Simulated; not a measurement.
# Lattice dynamics of BaO (model cell, started as zinc blende)

Wanted: phonon frequencies of BaO (model cell, started as zinc blende) and what follows from them.

Calculated with an electronic-structure code; DFT PBEsol, scalar-relativistic, plane waves, PAW.

The structure was built from a prototype and need not be the compound's stable phase.

## Step 1: The structure

It takes space group F-43m (No. 216, cubic). The conventional cell has a = 5.970 Å, b = 5.970 Å, c = 5.970 Å, α = 90.00°, β = 90.00°, γ = 90.00°. Ba has 4 O at 2.58 Å nearest. Nearest to O lie 4 Ba at 2.58 Å. Farther neighbours and most contacts between anions are not listed.

## Step 2: Relaxation

The cell and atoms are relaxed, since residual forces and stress would shift the frequencies.

File input.yaml:

```yaml
crystal:
  lattice:
    - [0.0, 2.9849, 2.9849]
    - [2.9849, 0.0, 2.9849]
    - [2.9849, 2.9849, 0.0]
  atoms:
    - { symbol: Ba, position: [0.0, 0.0, 0.0] }
    - { symbol: O, position: [0.25, 0.25, 0.25] }
kpoints:
  mp_grid: { grid: [8, 8, 8] }
hamiltonian:
  xc: pbesol
scf:
  occupations: { method: gaussian, width: 0.02 }
output:
  forces: true
  stress: true
  eigenvalues: true
relax:
  adjacent_minimum: "off"
  f_tol: 0.005
  max_steps: 80
  cell: { stress_tol: 0.05 }
```

Run with:

```console
> dft run input.yaml --threads 4 --pin off --max-ram 7168MiB --backend cpu --events-out ev --progress --plain --runs-dir out
```

Numbers of over 12 decimals in the logs are rounded to 6 here.

Log:

```text
Engine: dft, x86_64-unknown-linux-gnu
Pseudopotentials: kind: paw
Pseudopotential: Ba, paw, valence charge 10, recommended cutoff 420 eV (normal), Ba.paw
Pseudopotential: O, paw, valence charge 6, recommended cutoff 420 eV (normal), O.paw
Functional definition: PBEsol
  exchange = pbesol_x
  correlation = pbesol_c
Crystal: 2 atoms, lattice volume = 53.189 Å³
Basis set: ecut = 420 eV, 1037 PW (Γ), exchange–correlation on 60×60×60 points (8 copies of the dense FFT grid, shifted against one another)
Bands: 12, of which v1, the nominal top of the filled ones, is band 8 counted from 1 (7 counted from 0)
Symmetry: 24 space group operations
Space group: F-43m (ITA 216), of the structure as read, at distance tolerance 3.8e-5 Å
k-points: 29 of 512 (time reversal used)
Non-local potential: Ba, projectors of the file, l = 0: 3, l = 1: 2, l = 2: 2, l = 3: 2
Non-local potential: O, projectors of the file, l = 0: 2, l = 1: 2, l = 2: 1
PAW form: soft (Blöchl's): semilocal exchange-correlation on the pseudo side does not see the compensation charge
PAW frozen core: Ba, regenerated for the run's functional, and the local potential with it (the file was generated under x = pbe(κ = 0.804, μ = 0.219515), c = pbe(β = 0.066725))
PAW frozen core: O, regenerated for the run's functional, and the local potential with it (the file was generated under x = pbe(κ = 0.804, μ = 0.219515), c = pbe(β = 0.066725))
PAW one-centre angular grid: Ba, 194 points (default); XC on 64 Gauss nodes
PAW one-centre angular grid: O, 110 points (default); XC on 64 Gauss nodes
Initial density: superposition of atomic densities (neutral atoms: chi_scale 0, normalization atom), corrected by the library's trained network
Initial wavefunctions: pseudopotential atomic-orbital guess
Functional: x = pbesol(κ = 0.804, μ = 0.123457), c = pbesol(β = 0.046)
SCF iter   1: F=—  HF=-6425.934457 eV  |F-HF|=—  |Δ(HF+E_count)|=         —  Δρ=7.62e-3  dr2=2.49e-2  ethr=1.77e-3  ⟨swp⟩=8.7  Hψ=3042  notcnv=0
preconditioner: auto → none  [insulator: Δε(μ)=2.054 eV  Ē_g=12.667 eV  σ=0.020 eV  W_gap=1.00  n_scr=14 (ndim 8)  ℏωp=19.1 eV  f_vac=0.086  D(μ)=0.00/eV (n_scr^D=0)  ε∞_Penn≈3.3]
SCF iter   2: F=—  HF=-6425.937283 eV  |F-HF|=—  |Δ(HF+E_count)|=   2.83e-3  Δρ=7.31e-3  dr2=3.01e-2  ethr=1.55e-4  ⟨swp⟩=2.8  Hψ=944  notcnv=0
SCF iter   3: F=—  HF=-6425.931529 eV  |F-HF|=—  |Δ(HF+E_count)|=   5.75e-3  Δρ=1.09e-3  dr2=4.84e-4  ethr=1.55e-4  ⟨swp⟩=2.0  Hψ=552  notcnv=0
SCF iter   4: F=—  HF=-6425.932020 eV  |F-HF|=—  |Δ(HF+E_count)|=   4.91e-4  Δρ=2.38e-4  dr2=3.24e-5  ethr=3.03e-6  ⟨swp⟩=2.3  Hψ=657  notcnv=0
SCF iter   5: F=—  HF=-6425.932032 eV  |F-HF|=—  |Δ(HF+E_count)|=   1.19e-5  Δρ=2.32e-5  dr2=3.83e-7  ethr=2.02e-7  ⟨swp⟩=2.0  Hψ=450  notcnv=0
SCF iter   6: F=-6425.932032 eV  HF=-6425.932033 eV  |F-HF|=4.98e-8  |Δ(HF+E_count)|=   6.59e-7  Δρ=1.23e-5  dr2=8.73e-8  ethr=6.25e-10  ⟨swp⟩=7.1  Hψ=2138  notcnv=0
SCF 1 converged in 6 iterations: F = -6425.932032 eV  dr2 = 8.73e-8
  greatest PAW one-centre occupation: 0.955 electrons in one spin orbital (limit 2), on the Ba atom at site 0 (counted from 0), in its partial waves of l = 0
relax step   1: F+E_penalty+E_count = -6425.93203249 eV  Δ(F+E_penalty+E_count) = +0.000e0 eV  max|allowed force component| = 1.943e-16 eV/Å  Δτ_max = 0.0000 Å  P = -2.669 GPa  Ω = 53.189 Å³  (6 SCF iters, dr2 threshold 1.00e-7 eV, accepted)
Crystal: 2 atoms, lattice volume = 48.029 Å³
Basis set: ecut = 420 eV, 941 PW (Γ), exchange–correlation on 60×60×60 points (8 copies of the dense FFT grid, shifted against one another)
Initial density: handed on by an earlier stage of this run
Initial wavefunctions: those handed on with the density
iter 1 solved again at ethr=3.46e-5 eV; its pass at ethr=3.10e-3 eV (dr2=5.53e-3 eV) is discarded
SCF iter   1: F=—  HF=-6425.938758 eV  |F-HF|=—  |Δ(HF+E_count)|=         —  Δρ=4.22e-3  dr2=5.57e-3  ethr=3.46e-5  ⟨swp⟩=2.0  Hψ=3516  notcnv=0
preconditioner: auto → none  [insulator: Δε(μ)=2.268 eV  Ē_g=12.990 eV  σ=0.020 eV  W_gap=1.00  n_scr=14 (ndim 8)  ℏωp=20.0 eV  f_vac=0.008  D(μ)=0.00/eV (n_scr^D=0)  ε∞_Penn≈3.4]
SCF iter   2: F=—  HF=-6425.940819 eV  |F-HF|=—  |Δ(HF+E_count)|=   2.06e-3  Δρ=1.95e-3  dr2=1.38e-3  ethr=3.46e-5  ⟨swp⟩=3.2  Hψ=547  notcnv=0
SCF iter   3: F=—  HF=-6425.942194 eV  |F-HF|=—  |Δ(HF+E_count)|=   1.38e-3  Δρ=2.00e-4  dr2=3.48e-5  ethr=8.60e-6  ⟨swp⟩=3.3  Hψ=697  notcnv=0
SCF iter   4: F=—  HF=-6425.942217 eV  |F-HF|=—  |Δ(HF+E_count)|=   2.32e-5  Δρ=1.27e-4  dr2=6.27e-6  ethr=2.17e-7  ⟨swp⟩=2.2  Hψ=549  notcnv=0
iter 5 did not close the SCF: its close was put off for the readings that it lacked (scf_convergence_deferred on its scf_iter line)
SCF iter   5: F=-6425.942216 eV  HF=-6425.942216 eV  |F-HF|=8.15e-9  |Δ(HF+E_count)|=   1.21e-6  Δρ=4.98e-6  dr2=6.29e-9  ethr=3.92e-8  ⟨swp⟩=2.0  Hψ=435  notcnv=0
SCF iter   6: F=-6425.942216 eV  HF=-6425.942216 eV  |F-HF|=1.18e-9  |Δ(HF+E_count)|=   9.55e-9  Δρ=1.28e-6  dr2=4.78e-10  ethr=3.93e-11  ⟨swp⟩=2.9  Hψ=1516  notcnv=0
SCF 2 converged in 6 iterations: F = -6425.942216 eV  dr2 = 4.78e-10
  greatest PAW one-centre occupation: 0.956 electrons in one spin orbital (limit 2), on the Ba atom at site 0 (counted from 0), in its partial waves of l = 0
relax step   2: F+E_penalty+E_count = -6425.94221617 eV  Δ(F+E_penalty+E_count) = -1.018e-2 eV  max|allowed force component| = 1.422e-16 eV/Å  Δτ_max = 0.0000 Å  P = +2.992 GPa  Ω = 48.029 Å³  energy of the carried Pulay correction = +8.134e-3 eV  (6 SCF iters, dr2 threshold 2.00e-7 eV, accepted)
Crystal: 2 atoms, lattice volume = 50.624 Å³
Basis set: ecut = 420 eV, 965 PW (Γ), exchange–correlation on 60×60×60 points (8 copies of the dense FFT grid, shifted against one another)
iter 1 solved again at ethr=1.06e-5 eV; its pass at ethr=3.10e-3 eV (dr2=1.70e-3 eV) is discarded
SCF iter   1: F=—  HF=-6425.958088 eV  |F-HF|=—  |Δ(HF+E_count)|=         —  Δρ=2.28e-3  dr2=1.70e-3  ethr=1.06e-5  ⟨swp⟩=1.9  Hψ=3537  notcnv=0
preconditioner: auto → none  [insulator: Δε(μ)=2.313 eV  Ē_g=12.884 eV  σ=0.020 eV  W_gap=1.00  n_scr=14 (ndim 8)  ℏωp=19.5 eV  f_vac=0.095  D(μ)=0.00/eV (n_scr^D=0)  ε∞_Penn≈3.3]
SCF iter   2: F=—  HF=-6425.959137 eV  |F-HF|=—  |Δ(HF+E_count)|=   1.05e-3  Δρ=1.08e-3  dr2=5.29e-4  ethr=1.06e-5  ⟨swp⟩=2.2  Hψ=559  notcnv=0
SCF iter   3: F=—  HF=-6425.959622 eV  |F-HF|=—  |Δ(HF+E_count)|=   4.84e-4  Δρ=1.18e-3  dr2=7.06e-4  ethr=3.30e-6  ⟨swp⟩=2.8  Hψ=646  notcnv=0
SCF iter   4: F=—  HF=-6425.959637 eV  |F-HF|=—  |Δ(HF+E_count)|=   1.58e-5  Δρ=1.37e-4  dr2=6.94e-6  ethr=3.30e-6  ⟨swp⟩=2.0  Hψ=563  notcnv=0
SCF iter   5: F=—  HF=-6425.959647 eV  |F-HF|=—  |Δ(HF+E_count)|=   9.57e-6  Δρ=1.45e-5  dr2=1.07e-7  ethr=1.25e-9  ⟨swp⟩=6.1  Hψ=2401  notcnv=0
SCF iter   6: F=-6425.959647 eV  HF=-6425.959647 eV  |F-HF|=7.59e-10  |Δ(HF+E_count)|=   6.88e-8  Δρ=1.24e-6  dr2=5.90e-10  ethr=6.68e-10  ⟨swp⟩=3.0  Hψ=1292  notcnv=0
SCF 3 converged in 6 iterations: F = -6425.959647 eV  dr2 = 5.90e-10
relax step   3: F+E_penalty+E_count = -6425.95964706 eV  Δ(F+E_penalty+E_count) = -1.743e-2 eV  max|allowed force component| = 1.272e-16 eV/Å  Δτ_max = 0.0000 Å  P = -0.192 GPa  Ω = 50.624 Å³  energy of the carried Pulay correction = +3.941e-3 eV  (6 SCF iters, dr2 threshold 2.00e-7 eV, accepted)
[...]
relax step   4: F+E_penalty+E_count = -6425.96001225 eV  Δ(F+E_penalty+E_count) = -3.652e-4 eV  max|allowed force component| = 1.515e-16 eV/Å  Δτ_max = 0.0000 Å  P = -0.012 GPa  Ω = 50.460 Å³  energy of the carried Pulay correction = +4.201e-3 eV  (4 SCF iters, dr2 threshold 9.25e-8 eV, accepted)
[...]
relax step   5: F+E_penalty+E_count = -6425.95682086 eV  Δ(F+E_penalty+E_count) = +3.191e-3 eV  max|allowed force component| = 1.249e-16 eV/Å  Δτ_max = 0.0000 Å  P = -0.130 GPa  Ω = 50.460 Å³  stress off target by 1.30e-1 GPa  SCF on the basis re-selected at this cell (its energy is not comparable with the rows above)  (6 SCF iters)
[...]
relax step   6: F+E_penalty+E_count = -6425.95704820 eV  Δ(F+E_penalty+E_count) = -2.273e-4 eV  max|allowed force component| = 1.076e-16 eV/Å  Δτ_max = 0.0000 Å  P = -0.004 GPa  Ω = 50.346 Å³  energy of the carried Pulay correction = +1.796e-4 eV  (4 SCF iters, dr2 threshold 4.21e-8 eV, accepted)
iter 1 solved again at ethr=2.36e-6 eV; its pass at ethr=3.10e-3 eV (dr2=3.78e-4 eV) is discarded
SCF iter   1: F=—  HF=-6425.956957 eV  |F-HF|=—  |Δ(HF+E_count)|=         —  Δρ=9.34e-6  dr2=1.67e-8  ethr=2.36e-6  ⟨swp⟩=2.1  Hψ=3836  notcnv=0
eigensolver tolerance schedule: the retry pair's looser diagonalisation over-reported the residual by 22665.50 of it (diagonalisation noise at an unbounded share of the residual, at the tolerance the schedule requests for it); recorded, not acted on — ethr = c·dr2/N_el stays at c = 1.0e-1
preconditioner: auto → none  [insulator: Δε(μ)=2.267 eV  Ē_g=12.878 eV  σ=0.020 eV  W_gap=1.00  n_scr=14 (ndim 8)  ℏωp=19.6 eV  f_vac=0.064  D(μ)=0.00/eV (n_scr^D=0)  ε∞_Penn≈3.3]
SCF iter   2: F=—  HF=-6425.956957 eV  |F-HF|=—  |Δ(HF+E_count)|=   4.53e-7  Δρ=3.71e-6  dr2=5.34e-9  ethr=1.04e-10  ⟨swp⟩=3.1  Hψ=761  notcnv=0
SCF iter   3: F=—  HF=-6425.956957 eV  |F-HF|=—  |Δ(HF+E_count)|=   6.91e-9  Δρ=4.50e-6  dr2=9.16e-9  ethr=3.34e-11  ⟨swp⟩=2.0  Hψ=548  notcnv=0
SCF iter   4: F=—  HF=-6425.956957 eV  |F-HF|=—  |Δ(HF+E_count)|=   1.33e-9  Δρ=9.40e-7  dr2=3.18e-10  ethr=3.34e-11  ⟨swp⟩=2.0  Hψ=547  notcnv=0
SCF iter   5: F=—  HF=-6425.956957 eV  |F-HF|=—  |Δ(HF+E_count)|=  9.09e-13  Δρ=2.52e-7  dr2=2.36e-11  ethr=1.99e-12  ⟨swp⟩=2.0  Hψ=435  notcnv=0
SCF iter   6: F=-6425.956957 eV  HF=-6425.956957 eV  |F-HF|=9.09e-13  |Δ(HF+E_count)|=  3.46e-11  Δρ=7.40e-8  dr2=2.36e-12  ethr=1.00e-12  ⟨swp⟩=6.0  Hψ=1524  notcnv=0
SCF 7 converged in 6 iterations: F = -6425.956957 eV  dr2 = 2.36e-12
relax step   7: F+E_penalty+E_count = -6425.95695741 eV  Δ(F+E_penalty+E_count) = +9.079e-5 eV  max|allowed force component| = 1.180e-16 eV/Å  Δτ_max = 0.0000 Å  P = -0.008 GPa  Ω = 50.346 Å³  stress off target by 7.83e-3 GPa  SCF on the basis re-selected at this cell (its energy is not comparable with the rows above)  (6 SCF iters)
basis re-selected at this cell: Δ(F+E_penalty+E_count) = +9.079e-5 eV, ΔP = -0.004 GPa vs the last step (what re-selecting the basis moved, of the pressure what is left beyond the Pulay correction that the steps carried, after the strain that the cell walked since its last selection, with what the two solves' SCF thresholds leave and, on support functions, any second-order correction that the steps lacked; it is no m [...]
SCF converged after 6 iterations
Free energy (F): -6425.956957 eV
Harris-Foulkes:  -6425.956957 eV  (|F-HF|=9.09e-13)
Internal energy: -6425.956957 eV  (E = F + TS)
E sigma→0 (E₀):  -6425.956957 eV
Fermi energy:    7.371099 eV
--- Per-component energies (eV) ---
  E_band       = -46.538378
  E_kinetic    = 345.093062
  E_local      = -725.362620  (includes V_loc(G=0)·N_el)
  E_nonlocal   = 107.056053
  E_hartree    = 265.085065
  E_xc         = -241.369551
  E_vxc        = -231.269496  (∫ρ·V_xc dr)
  E_paw        = -5292.530614  (= ΣΔE_a)
  E_vpaw       = -72.227962  (= ΣTr[D̂ρ^β])
  E_aug_tail   = 0.002411  (compensation charges beyond the density's cutoff)
  E_ewald      = -884.117485
  E_core_change = 0.186721  (= ΣΔE_core)
  E_smearing   = -0.000000  (= −TS)
  E_closure    = -0.000000  (closes the sum)
  Σ components = -6425.956957   (vs F -6425.956957, Δ=0.00e0)
--- Forces (eV/Å), atoms counted from 1 ---
  atom   1  Ba     0.00000000    -0.00000000    -0.00000000
  atom   2  O     -0.00000000     0.00000000     0.00000000
  max |Σ_I F_I| component: 1.34e-16 eV/Å
--- Stress (GPa, compression-positive) ---
       -0.007827      -0.000000       0.000000
        0.000000      -0.007827       0.000000
        0.000000       0.000000      -0.007827
  P = ⅓ Tr σ = -0.0078 GPa (-0.078 kbar)
--- Band table (eV; the first three rows and the last of 29) ---
  k-point 0: bands = [... 4 lower, -3.7736, 4.9423, 4.9423, 4.9423, 8.5046, 13.2391, 13.2391, 13.8564]
  k-point 1: bands = [... 4 lower, -3.7805, 4.9681, 5.0172, 5.0172, 8.9721, 12.7732, 12.7732, 13.5412]
  k-point 2: bands = [... 4 lower, -3.8149, 5.1858, 5.1858, 5.1979, 9.8967, 12.4569, 12.4569, 13.0876]
  k-point 28: bands = [... 4 lower, -3.1441, 5.3740, 5.6626, 6.1217, 10.4464, 10.7034, 13.4949, 14.4424]
--- Relaxed structure (5 steps of the walk, 5 accepted, 2 SCFs on fresh bases) ---
  F+E_penalty+E_count = -6425.95695741 eV   max|allowed force component| = 1.180e-16 eV/Å   (the final SCF, on the basis selected at the relaxed cell)
  cell:  # Å, volume = 50.3458 Å³
    - [0, 2.930743, 2.930743]
    - [2.930743, 0, 2.930743]
    - [2.930743, 2.930743, 0]
  atoms:
    - { symbol: Ba, position: [0, 0, 0] }
    - { symbol: O, position: [0.25, 0.25, 0.25] }
```

Elapsed: 3.3 s, on 4 threads of AMD EPYC 9R14 (Zen 4), shared host; peak memory 0.42 GiB.

Step by step:

```
step  energy less that of the first step (eV)  largest force component (eV/Å)  pressure (GPa)  volume (Å³)
   1                                   0.0000                          0.0000           -2.67        53.19
   2                                  -0.0102                          0.0000            2.99        48.03
   3                                  -0.0276                          0.0000           -0.19        50.62
   4                                  -0.0280                          0.0000           -0.01        50.46
  5*                                  -0.0248                          0.0000           -0.13        50.46
   6                                  -0.0250                          0.0000            0.00        50.35
  7*                                  -0.0249                          0.0000           -0.01        50.35
```

Relaxation steps marked * repeat the geometry before them on a plane-wave basis chosen anew for their cell, so energy and pressure can jump there.

The run keeps the 24 symmetry operations that it works with, so distortions that break them were not tested.

```
conventional cell, symmetrised  before  after  change
                         a (Å)   5.970  5.861  -1.8 %
                         b (Å)   5.970  5.861  -1.8 %
                         c (Å)   5.970  5.861  -1.8 %
              volume (Å³/atom)   26.59  25.17  -5.3 %
```

The relaxed structure:

```xyz
2
Lattice="0.0000 2.9307 2.9307 2.9307 0.0000 2.9307 2.9307 2.9307 0.0000" Properties=species:S:1:pos:R:3 pbc="T T T"
Ba    0.0000    0.0000    0.0000
O     1.4654    1.4654    1.4654
```

This step gave:

```
pressure           : -0.007827 GPa
gap on the k-mesh  : 2.267 eV
volume per atom    : 25.17 Å³
direct gap on mesh : 3.562 eV
```

In this step the volume went from 26.59 to 25.17 Å³/atom.

## Step 3: Relaxing to small forces for the phonons

Phonons need a cell at rest on their own settings, so the relaxation is repeated with tight tolerances on forces and stress, using the mesh and the filling of the phonon run that follows.

input.yaml, the sections that differ from step 2:

```yaml
crystal:
  lattice:
    - [0.0, 2.9307428702, 2.9307428702]
    - [2.9307428702, 0.0, 2.9307428702]
    - [2.9307428702, 2.9307428702, 0.0]
  atoms:
    - { symbol: Ba, position: [0.0, 0.0, 0.0] }
    - { symbol: O, position: [0.25, 0.25, 0.25] }
scf:
  occupations: { method: fixed }
relax:
  adjacent_minimum: "off"
  f_tol: 0.001
  max_steps: 60
  cell: { stress_tol: 0.01 }
# kpoints, hamiltonian, output: as in step 2
```

Log:

```text
[...]
Crystal: 2 atoms, lattice volume = 50.346 Å³
Basis set: ecut = 420 eV, 941 PW (Γ), exchange–correlation on 60×60×60 points (8 copies of the dense FFT grid, shifted against one another)
Bands: 12, of which v1, the nominal top of the filled ones, is band 8 counted from 1 (7 counted from 0)
Symmetry: 24 space group operations
[...]
k-points: 29 of 512 (time reversal used)
[...]
k-point 28: bands = [... 4 lower, -3.1441, 5.3740, 5.6626, 6.1217, 10.4464, 10.7034, 13.4949, 14.4424]
--- Relaxed structure (1 steps of the walk, 1 accepted, 1 SCFs on fresh bases) ---
[...]
cell:  # Å, volume = 50.3458 Å³
    - [0.0, 2.9307428702, 2.9307428702]
    - [2.9307428702, 0.0, 2.9307428702]
    - [2.9307428702, 2.9307428702, 0.0]
  atoms:
    - { symbol: Ba, position: [0.0, 0.0, 0.0] }
    - { symbol: O, position: [0.25, 0.25, 0.25] }
[key lines of the parts left out:]
SCF converged after 6 iterations
Free energy (F): -6425.956957 eV
Fermi energy:    6.237320 eV
P = ⅓ Tr σ = -0.0078 GPa (-0.078 kbar)
```

It took 1.2 s on 4 threads; peak memory 0.41 GiB.

Little changed from the start: no atom moved by 0.005 Å and no cell edge by 0.1 %.

This step gave:

```
pressure : -0.007828 GPa
```

The forces vanish by symmetry and the pressure is -0.008 GPa, within the tolerances set. The cell now holds 25.17 Å³/atom.

[end of part 1 of 3]

[Logs are printed without paths, hosts, clocks, repeated set-up lines and the standing remarks that a program may print on its own settings, such as how far it seeks lower states.]

[Hosts, paths, dates, database ids (printed as entryN), source tags and the programs' standing remarks are cut or masked in the printed files.]
